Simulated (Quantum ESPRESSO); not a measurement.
## Rh L₃-edge XANES of BRh (P6_3/mmc)

What does one-electron theory with a core hole give for the Rh L₃ edge of BRh (P6_3/mmc)?

Method: X-ray absorption near-edge structure, plane-wave PAW PBEsol, one-electron final states by a Lanczos continued fraction, in Quantum ESPRESSO 7.5.

### 1. Set-up

The structure is hexagonal, space group P6_3/mmc (No. 194). The conventional cell has a = 3.377 Å, b = 3.377 Å, c = 4.096 Å, α = 90.00°, β = 90.00°, γ = 120.00°. Nearest to Rh lie 6 B at 2.20 Å. Nearest to B lie 2 B at 2.05 Å and 6 Rh at 2.20 Å. Farther neighbours are not listed.

As a file:

```cif
data_structure
_symmetry_space_group_name_H-M 'P6_3/mmc'
_symmetry_Int_Tables_number 194
_cell_length_a 3.3771
_cell_length_b 3.3771
_cell_length_c 4.0957
_cell_angle_alpha 90.000
_cell_angle_beta 90.000
_cell_angle_gamma 120.000
_cell_volume 40.45
loop_
_atom_site_label
_atom_site_type_symbol
_atom_site_symmetry_multiplicity
_atom_site_Wyckoff_symbol
_atom_site_fract_x
_atom_site_fract_y
_atom_site_fract_z
_atom_site_occupancy
Rh1 Rh 2 c 0.33333 0.66667 0.25000 1
B1 B 2 a 0.00000 0.00000 0.50000 1
```

### 2. The field without a hole

A plain self-consistent run shows whether there is a gap, which decides the set-up of the core-hole run.

The PAW data sets are made with ld1.x, with reconstruction data.

File scf.in:

```
&control
   calculation='scf', prefix='x', pseudo_dir='../pp', outdir='tmp', tprnfor=.true.
/
&system
   ibrav=0, nat=4, ntyp=3, nbnd=24
   ecutwfc=55, ecutrho=560
   occupations='smearing', smearing='mv', degauss=0.015
/
&electrons
   conv_thr=4.0e-08, electron_maxstep=120
   mixing_beta=0.5
/
ATOMIC_SPECIES
Rh3 1.0 Rh.pbesol-spn-kjpaw.UPF
Rh 1.0 Rh.pbesol-spn-kjpaw.UPF
B 1.0 B.pbesol-n-kjpaw.UPF
CELL_PARAMETERS angstrom
  3.37707028 0.00000000 0.00000000
  -1.68853514 2.92462865 0.00000000
  0.00000000 0.00000000 4.09568486
ATOMIC_POSITIONS crystal
Rh3  0.33333333 0.66666667 0.25000000
Rh   0.66666667 0.33333333 0.75000000
B    0.00000000 0.00000000 0.50000000
B    0.00000000 0.00000000 0.00000000
K_POINTS automatic
9 9 7 0 0 0
```

Launch:

```console
> OMP_NUM_THREADS=1 mpirun --oversubscribe --bind-to none -np 4 pw.x -nk 4 -in scf.in > scf.out
```

The log of the run:

```text
     [... banner and references ...]
using ibrav=0 with symmetry is DISCOURAGED, use correct ibrav instead

     G-vector sticks info
     --------------------

     Using Slab Decomposition

     bravais-lattice index     =            0
     lattice parameter (alat)  =       6.3817  a.u.
     unit-cell volume          =     272.9820 (a.u.)^3
     number of atoms/cell      =            4
     number of atomic types    =            3
     number of electrons       =        40.00
     number of Kohn-Sham states=           24
     kinetic-energy cutoff     =      55.0000  Ry
     charge density cutoff     =     560.0000  Ry
     scf convergence threshold =      4.0E-08
     mixing beta               =       0.5000
     number of iterations used =            8  plain     mixing
     Exchange-correlation= SLA  PW   PSX  PSC
                           (   1   4  10   8   0   0   0)

     celldm(1)=   6.381738  celldm(2)=   0.000000  celldm(3)=   0.000000
     celldm(4)=   0.000000  celldm(5)=   0.000000  celldm(6)=   0.000000

     crystal axes: (cart. coord. in units of alat)
               a(1) = (   1.000000   0.000000   0.000000 )
               a(2) = (  -0.500000   0.866025   0.000000 )
               a(3) = (   0.000000   0.000000   1.212792 )

     reciprocal axes: (cart. coord. in units 2 pi/alat)
               b(1) = (  1.000000  0.577350 -0.000000 )
               b(2) = (  0.000000  1.154701  0.000000 )
               b(3) = (  0.000000 -0.000000  0.824543 )

     PseudoPot. #1 for Rh:     Pseudo is Projector augmented-wave + core cor, Zval = 17.0

     PseudoPot. #2 for Rh:     Pseudo is Projector augmented-wave + core cor, Zval = 17.0

     ../pp/B.pbesol-n-kjpaw.UPF
     Pseudo is Projector augmented-wave + core cor, Zval =  3.0
     Shape of augmentation charge: PSQ
     Using radial grid of 1059 points,  4 beta functions with:
                l(1) =   0
                l(2) =   0
                l(3) =   1
                l(4) =   1
     Q(r) pseudized with 0 coefficients

     atomic species   valence    mass     pseudopotential
     Rh3              17.00     1.00000     Rh( 1.00)
     Rh               17.00     1.00000     Rh( 1.00)
     B                 3.00     1.00000     B ( 1.00)

     12 Sym. Ops. (no inversion) found ( 6 have fractional translation)

   Cartesian axes

     site n.     atom                  positions (alat units)
         1        Rh3    tau(   1) = (  -0.0000000   0.5773503   0.3031981  )
         2        Rh     tau(   2) = (   0.5000000   0.2886751   0.9095942  )
         3        B      tau(   3) = (   0.0000000   0.0000000   0.6063962  )
         4        B      tau(   4) = (   0.0000000   0.0000000   0.0000000  )

     number of k points=    48  Marzari-Vanderbilt smearing, width (Ry)=  0.0150
                       cart. coord. in units 2pi/alat
        k(    1) = (   0.0000000   0.0000000   0.0000000), wk =   0.0035273
        k(    2) = (   0.0000000   0.0000000   0.1177919), wk =   0.0070547
        k(    3) = (   0.0000000   0.0000000   0.2355839), wk =   0.0070547
        k(    4) = (   0.0000000   0.0000000   0.3533758), wk =   0.0070547
        k(    5) = (   0.0000000   0.1283001   0.0000000), wk =   0.0211640
[...]
k(   46) = (   0.3333333   0.5773503   0.1177919), wk =   0.0141093
        k(   47) = (   0.3333333   0.5773503   0.2355839), wk =   0.0141093
        k(   48) = (   0.3333333   0.5773503   0.3533758), wk =   0.0141093

     Dense  grid:    61055 G-vectors     FFT dimensions: (  50,  50,  60)

     Smooth grid:    15001 G-vectors     FFT dimensions: (  32,  32,  40)

     Initial potential from superposition of free atoms

     starting charge      39.9986, renormalised to      40.0000
     Starting wfcs are   28 randomized atomic wfcs
     Checking if some PAW data can be deallocated...

     per-process dynamical memory:    54.3 Mb

     Self-consistent Calculation

     iteration #  1     ecut=    55.00 Ry     beta= 0.50
     Davidson diagonalization with overlap
     ethr =  1.00E-02,  avg # of iterations =  2.0

     Threshold (ethr) on eigenvalues was too large:
     Diagonalizing with lowered threshold

     Davidson diagonalization with overlap
     ethr =  1.23E-04,  avg # of iterations =  2.5

     total energy              =    -953.34309686 Ry
     estimated scf accuracy    <       0.05061741 Ry

     iteration #  2     ecut=    55.00 Ry     beta= 0.50
     Davidson diagonalization with overlap
     ethr =  1.27E-04,  avg # of iterations =  2.0

     total energy              =    -953.34752586 Ry
     estimated scf accuracy    <       0.02188458 Ry

     iteration #  3     ecut=    55.00 Ry     beta= 0.50
     Davidson diagonalization with overlap
     ethr =  5.47E-05,  avg # of iterations =  2.0

     total energy              =    -953.35195237 Ry
     estimated scf accuracy    <       0.00398859 Ry

     iteration #  4     ecut=    55.00 Ry     beta= 0.50
     Davidson diagonalization with overlap
     ethr =  9.97E-06,  avg # of iterations =  2.2

     total energy              =    -953.35202803 Ry
     estimated scf accuracy    <       0.00270317 Ry

     iteration #  5     ecut=    55.00 Ry     beta= 0.50
     Davidson diagonalization with overlap
     ethr =  6.76E-06,  avg # of iterations =  2.1

     total energy              =    -953.35244753 Ry
     estimated scf accuracy    <       0.00013191 Ry

     iteration #  6     ecut=    55.00 Ry     beta= 0.50
     Davidson diagonalization with overlap
     ethr =  3.30E-07,  avg # of iterations =  2.6

     total energy              =    -953.35246345 Ry
     estimated scf accuracy    <       0.00000405 Ry

     iteration #  7     ecut=    55.00 Ry     beta= 0.50
     Davidson diagonalization with overlap
     ethr =  1.01E-08,  avg # of iterations =  3.6

     total energy              =    -953.35246488 Ry
     estimated scf accuracy    <       0.00000018 Ry

     iteration #  8     ecut=    55.00 Ry     beta= 0.50
     Davidson diagonalization with overlap
     ethr =  4.39E-10,  avg # of iterations =  3.4

     End of self-consistent calculation

          k = 0.0000 0.0000 0.0000 (  1873 PWs)   bands (ev):

   -59.6075 -59.5461 -27.6485 -27.6485 -27.5355 -27.5355 -27.5309 -27.1724
     6.9231  11.3082  13.3076  13.3076  15.6035  15.6035  15.8211  16.0943
    16.0943  16.6494  16.6494  17.2112  19.4827  25.2100  25.2100  25.7213

          k = 0.0000 0.0000 0.1178 (  1866 PWs)   bands (ev):

   -59.6044 -59.5491 -27.6429 -27.6429 -27.5410 -27.5410 -27.5138 -27.1909
     7.0931  11.0257  13.2706  13.2706  15.3468  15.3468  15.7517  15.8825
[...]
k = 0.0000 0.0000 0.2356 (  1896 PWs)   bands (ev):

[...]
k = 0.0000 0.0000 0.3534 (  1896 PWs)   bands (ev):

[...]
k = 0.0000 0.1283 0.0000 (  1885 PWs)   bands (ev):

[...]
k = 0.3333 0.5774 0.1178 (  1881 PWs)   bands (ev):

[...]
k = 0.3333 0.5774 0.2356 (  1866 PWs)   bands (ev):

[...]
k = 0.3333 0.5774 0.3534 (  1884 PWs)   bands (ev):

   -59.5730 -59.5726 -27.6869 -27.6866 -27.6584 -27.6139 -27.2897 -27.2894
     9.9621  10.4807  13.1667  13.1668  15.3895  15.3897  15.4638  16.2774
    17.1978  17.1981  17.5515  17.5516  20.3936  20.5330  21.9758  21.9759

     the Fermi energy is    19.5751 ev

!    total energy              =    -953.35246490 Ry
     total all-electron energy =    -19227.143714 Ry
     estimated scf accuracy    <       0.00000003 Ry
     smearing contrib. (-TS)   =      -0.00047551 Ry
     internal energy E=F+TS    =    -953.35198939 Ry

     The total energy is F=E-TS. E is the sum of the following terms:
     one-electron contribution =    -126.22343398 Ry
     hartree contribution      =      91.90393710 Ry
     xc contribution           =     -64.85866817 Ry
     ewald contribution        =    -360.59176771 Ry
     one-center paw contrib.   =    -493.58205663 Ry

     convergence has been achieved in   8 iterations

     Forces acting on atoms (cartesian axes, Ry/au):

     atom    1 type  1   force =     0.00000000    0.00000000    0.00000000
     atom    2 type  2   force =     0.00000000    0.00000000    0.00000000
     atom    3 type  3   force =     0.00000000   -0.00000000    0.00000501
     atom    4 type  3   force =    -0.00000000    0.00000000   -0.00000501

     Total force =     0.000007     Total SCF correction =     0.000060
     SCF correction compared to forces is large: reduce conv_thr to get better values

     XML data file, charge density, pseudopotentials, collected wavefunctions

=------------------------------------------------------------------------------=
   JOB DONE.
=------------------------------------------------------------------------------=
```

Wall time 11 s (4 MPI ranks of Intel Xeon Platinum 8375C at 2.90GHz (Ice Lake), shared host); peak memory 0.14 GiB; 42 s of CPU time.

Absorbing atoms carry a label of their own (element plus a letter or digit), as the spectrum program needs them as separate species.

The mesh shows no gap, so the system is treated as a metal and the core electron is put at the Fermi level (neutral cell).

### 3. Spectrum without a core hole, Rh atom 1

This cheap baseline ignores the attraction of the hole: it shows the absorber's empty states as they are in the ground state.

The absorber has 6 B at 2.20 Å (6-fold, site symmetry -6m2).

File xspectra.in:

```
&input_xspectra
   calculation='xanes_dipole', edge='L3'
   prefix='x', outdir='tmp', xiabs=1, xe0=19.5751
   xonly_plot=.false., x_save_file='xanes.sav'
   xniter=3000, xcheck_conv=20, xerror=0.005
   xcoordcrys=.false., xepsilon(1)=1, xepsilon(2)=0, xepsilon(3)=0
/
&plot
   xnepoint=501, xemin=-10, xemax=70, terminator=.true., cut_occ_states=.true.
   xgamma=0.4
/
&pseudos
   filecore='../Rh.wfc'
/
&cut_occ
   cut_desmooth=0.1, cut_stepl=0.05, cut_stepu=0.05, cut_ierror=1e-5
/
8 8 6 0 0 0
```

Launch:

```console
> OMP_NUM_THREADS=1 mpirun --oversubscribe --bind-to none -np 4 xspectra.x -nk 4 -in xspectra.in > xspectra.out
```

The log of the run:

```text
     [... banner and references ...]
Reading input_file

     calculation: xanes_dipole

     xepsilon  [cartesian coordinates]:   1.000000   0.000000   0.000000

     xonly_plot: FALSE
        => complete calculation: Lanczos + spectrum plot

     filecore (core-wavefunction file): ../Rh.wfc

     main plot parameters:
        cut_occ_states: TRUE
        gamma_mode:  constant
        -> using xgamma [eV]:  0.40
        xemin [eV]: -10.00
        xemax [eV]:  70.00
        xnepoint:  501
        xe0 [eV]:  19.575100 (energy zero read in input file)

[...]
Results of STEP 1 successfully written in x_save_file
     x_save_file name:
     ->  xanes.sav
     x_save_file version:  2

     ... End STEP 1 ...

     ... Begin STEP 2 ...

     The spectrum is calculated using the following parameters:
        xe0 [eV]:   19.5751
        the occupied states are elimintate from the spectrum
        xemin [eV]: -10.00
        xemax [eV]:  70.00
        xnepoint:  501
        constant broadening parameter [eV]:    0.400
        Core level energy [eV]:  -3004.
         (from electron binding energy of neutral atoms in X-ray data booklet)

     Cross-section successfully written in xanes.dat

     ... End STEP 2 ...

                                END JOB XSpectra
```

Wall time 3.3 min (4 MPI ranks); peak memory 0.12 GiB.

The core hole lives too briefly for so narrow a line (tabulated full width 2.1 eV). The run keeps xgamma small, and the tables are broadened afterwards: Lorentzian half width 1.06 eV up to 4 eV, rising linearly to 1.75 eV at 25 eV (not a setting of the program: the run's 0.4 eV curve was folded afterwards with a further Lorentzian).

The Rh L₃ spectrum, Rh atom 1, no core hole (energy from the energy zero of the input (xe0, at the border of filled and empty states); intensity scaled to a mean of 1 over the first 20 eV; folded afterwards to Lorentzian half width 1.06 eV up to 4 eV, rising linearly to 1.75 eV at 25 eV; the points at xe0, where the cut of filled states can leave a spike, are interpolated; polarised curves are means over the symmetry-equivalent atoms):

```tsv
E (eV)	isotropic	ε ⊥ c	ε ∥ c
-2.0	0.30	0.33	0.23
-1.5	0.39	0.43	0.30
-1.0	0.53	0.59	0.40
-0.5	0.76	0.86	0.56
0.0	1.11	1.27	0.80
0.5	1.54	1.78	1.08
1.0	1.88	2.16	1.32
1.5	1.95	2.20	1.45
2.0	1.91	2.09	1.54
2.5	1.86	1.99	1.61
3.0	1.74	1.83	1.58
3.5	1.61	1.66	1.53
4.0	1.54	1.55	1.52
4.5	1.53	1.49	1.60
5.0	1.53	1.44	1.71
5.5	1.46	1.34	1.69
6.0	1.31	1.18	1.56
6.5	1.15	1.02	1.40
7.0	1.00	0.89	1.22
7.5	0.87	0.79	1.03
8.0	0.79	0.74	0.87
8.5	0.76	0.75	0.79
9.0	0.79	0.81	0.75
9.5	0.84	0.89	0.75
10.0	0.90	0.96	0.77
10.5	0.93	1.00	0.79
11.0	0.91	0.97	0.79
11.5	0.87	0.91	0.78
12.0	0.82	0.85	0.78
12.5	0.78	0.78	0.77
13.0	0.73	0.73	0.73
13.5	0.67	0.68	0.66
14.0	0.63	0.64	0.60
14.5	0.59	0.62	0.55
15.0	0.58	0.60	0.52
15.5	0.57	0.59	0.51
16.0	0.56	0.58	0.50
16.5	0.54	0.57	0.49
17.0	0.53	0.55	0.49
17.5	0.51	0.52	0.49
18.0	0.50	0.50	0.50
18.5	0.49	0.48	0.50
19.0	0.49	0.48	0.52
19.5	0.50	0.48	0.54
20.0	0.52	0.49	0.56
20.5	0.53	0.51	0.59
21.0	0.55	0.51	0.61
21.5	0.56	0.52	0.64
22.0	0.57	0.52	0.66
22.5	0.58	0.53	0.68
23.0	0.59	0.54	0.69
23.5	0.59	0.55	0.69
24.0	0.60	0.55	0.69
24.5	0.60	0.56	0.68
25.0	0.60	0.57	0.67
25.5	0.61	0.58	0.65
26.0	0.61	0.60	0.63
26.5	0.62	0.62	0.62
27.0	0.63	0.63	0.61
27.5	0.63	0.65	0.60
28.0	0.63	0.65	0.58
28.5	0.61	0.63	0.57
29.0	0.60	0.62	0.55
29.5	0.58	0.60	0.54
30.0	0.57	0.58	0.54
30.5	0.55	0.57	0.53
31.0	0.55	0.56	0.53
31.5	0.55	0.56	0.52
32.0	0.55	0.56	0.52
```

Main maxima below 30 eV (height): 1.4 eV (1.95), 10.5 eV (0.93) and 27.4 eV (0.63). At an L edge the dipole rule selects empty d (and weakly s) states on the absorber, and the strong line at the onset measures the empty part of its d band.

### 4. Reference energy of the supercell

The photon energy needs a difference of total energies, so the cell and mesh of the coming hole run are first run without a hole.

File scf.in:

```
&control
   calculation='scf', prefix='x', pseudo_dir='../pp', outdir='tmp', tprnfor=.true.
/
&system
   ibrav=0, nat=12, ntyp=2, nbnd=74
   ecutwfc=55, ecutrho=560
   occupations='smearing', smearing='mv', degauss=0.015
/
&electrons
   conv_thr=1.2e-07, electron_maxstep=120
   mixing_beta=0.5
/
ATOMIC_SPECIES
Rh 1.0 Rh.pbesol-spn-kjpaw.UPF
B 1.0 B.pbesol-n-kjpaw.UPF
CELL_PARAMETERS angstrom
  3.37707028 0.00000000 4.09568486
  -1.68853514 2.92462865 4.09568486
  -1.68853514 -2.92462865 4.09568486
ATOMIC_POSITIONS crystal
Rh   0.08333333 0.41666667 0.75000000
Rh   0.41666667 0.75000000 0.08333333
Rh   0.75000000 0.08333333 0.41666667
Rh   0.58333333 0.25000000 0.91666667
Rh   0.91666667 0.58333333 0.25000000
Rh   0.25000000 0.91666667 0.58333333
B    0.16666667 0.16666667 0.16666667
B    0.50000000 0.50000000 0.50000000
B    0.83333333 0.83333333 0.83333333
B    0.00000000 0.00000000 0.00000000
B    0.33333333 0.33333333 0.33333333
B    0.66666667 0.66666667 0.66666667
K_POINTS automatic
6 6 6 0 0 0
```

Launch:

```console
> OMP_NUM_THREADS=1 mpirun --oversubscribe --bind-to none -np 4 pw.x -nk 4 -in scf.in > scf.out
```

The log of the run:

```text
     [... banner and references ...]
[banner, memory and clock lines left out]
Found identity + (  0.3333  0.3333  0.3333) symmetry
     This is a supercell, fractional translations are disabled
     using ibrav=0 with symmetry is DISCOURAGED, use correct ibrav instead

     G-vector sticks info

     bravais-lattice index     =            0
     lattice parameter (alat)  =      10.0314  a.u.
     unit-cell volume          =     818.9459 (a.u.)^3
[...]
atom    3 type  1   force =     0.00000627   -0.00001342    0.00002364
[...]
atom   11 type  2   force =     0.00000000    0.00000000   -0.00000229
     atom   12 type  2   force =    -0.00000000   -0.00000000    0.00000229

     Total force =     0.000068     Total SCF correction =     0.000398
     SCF correction compared to forces is large: reduce conv_thr to get better values

     XML data file, charge density, pseudopotentials, collected wavefunctions
[key lines of the parts left out:]
!    total energy              =   -2860.05595541 Ry
the Fermi energy is    19.4880 ev
convergence has been achieved in   8 iterations
```

Run time: 65 s. Hardware: 4 MPI ranks; peak memory 0.38 GiB; 4.3 min of CPU time.

Reference energy: -784795.831 eV with the cores included.

(Continued in part 2 of 4.)

[Banner, clock and machine lines of the logs are left out without a mark of their own.]

[Logs are printed without paths, hosts, clocks, repeated set-up lines and the standing remarks that a program may print on its own settings, such as how far it seeks lower states.]

[Hosts, paths, dates, database ids (printed as entryN), source tags and the programs' standing remarks are cut or masked in the printed files.]

[Lists of maxima count a maximum above −3 eV only where it reaches 4 % of the highest in the window and stands out from its surroundings by 2 % of it (1.5 % where it reaches 55 %); shoulders and weaker maxima are passed over, and of the rest the first, up to two pre-edge ones and the few strongest are named.]
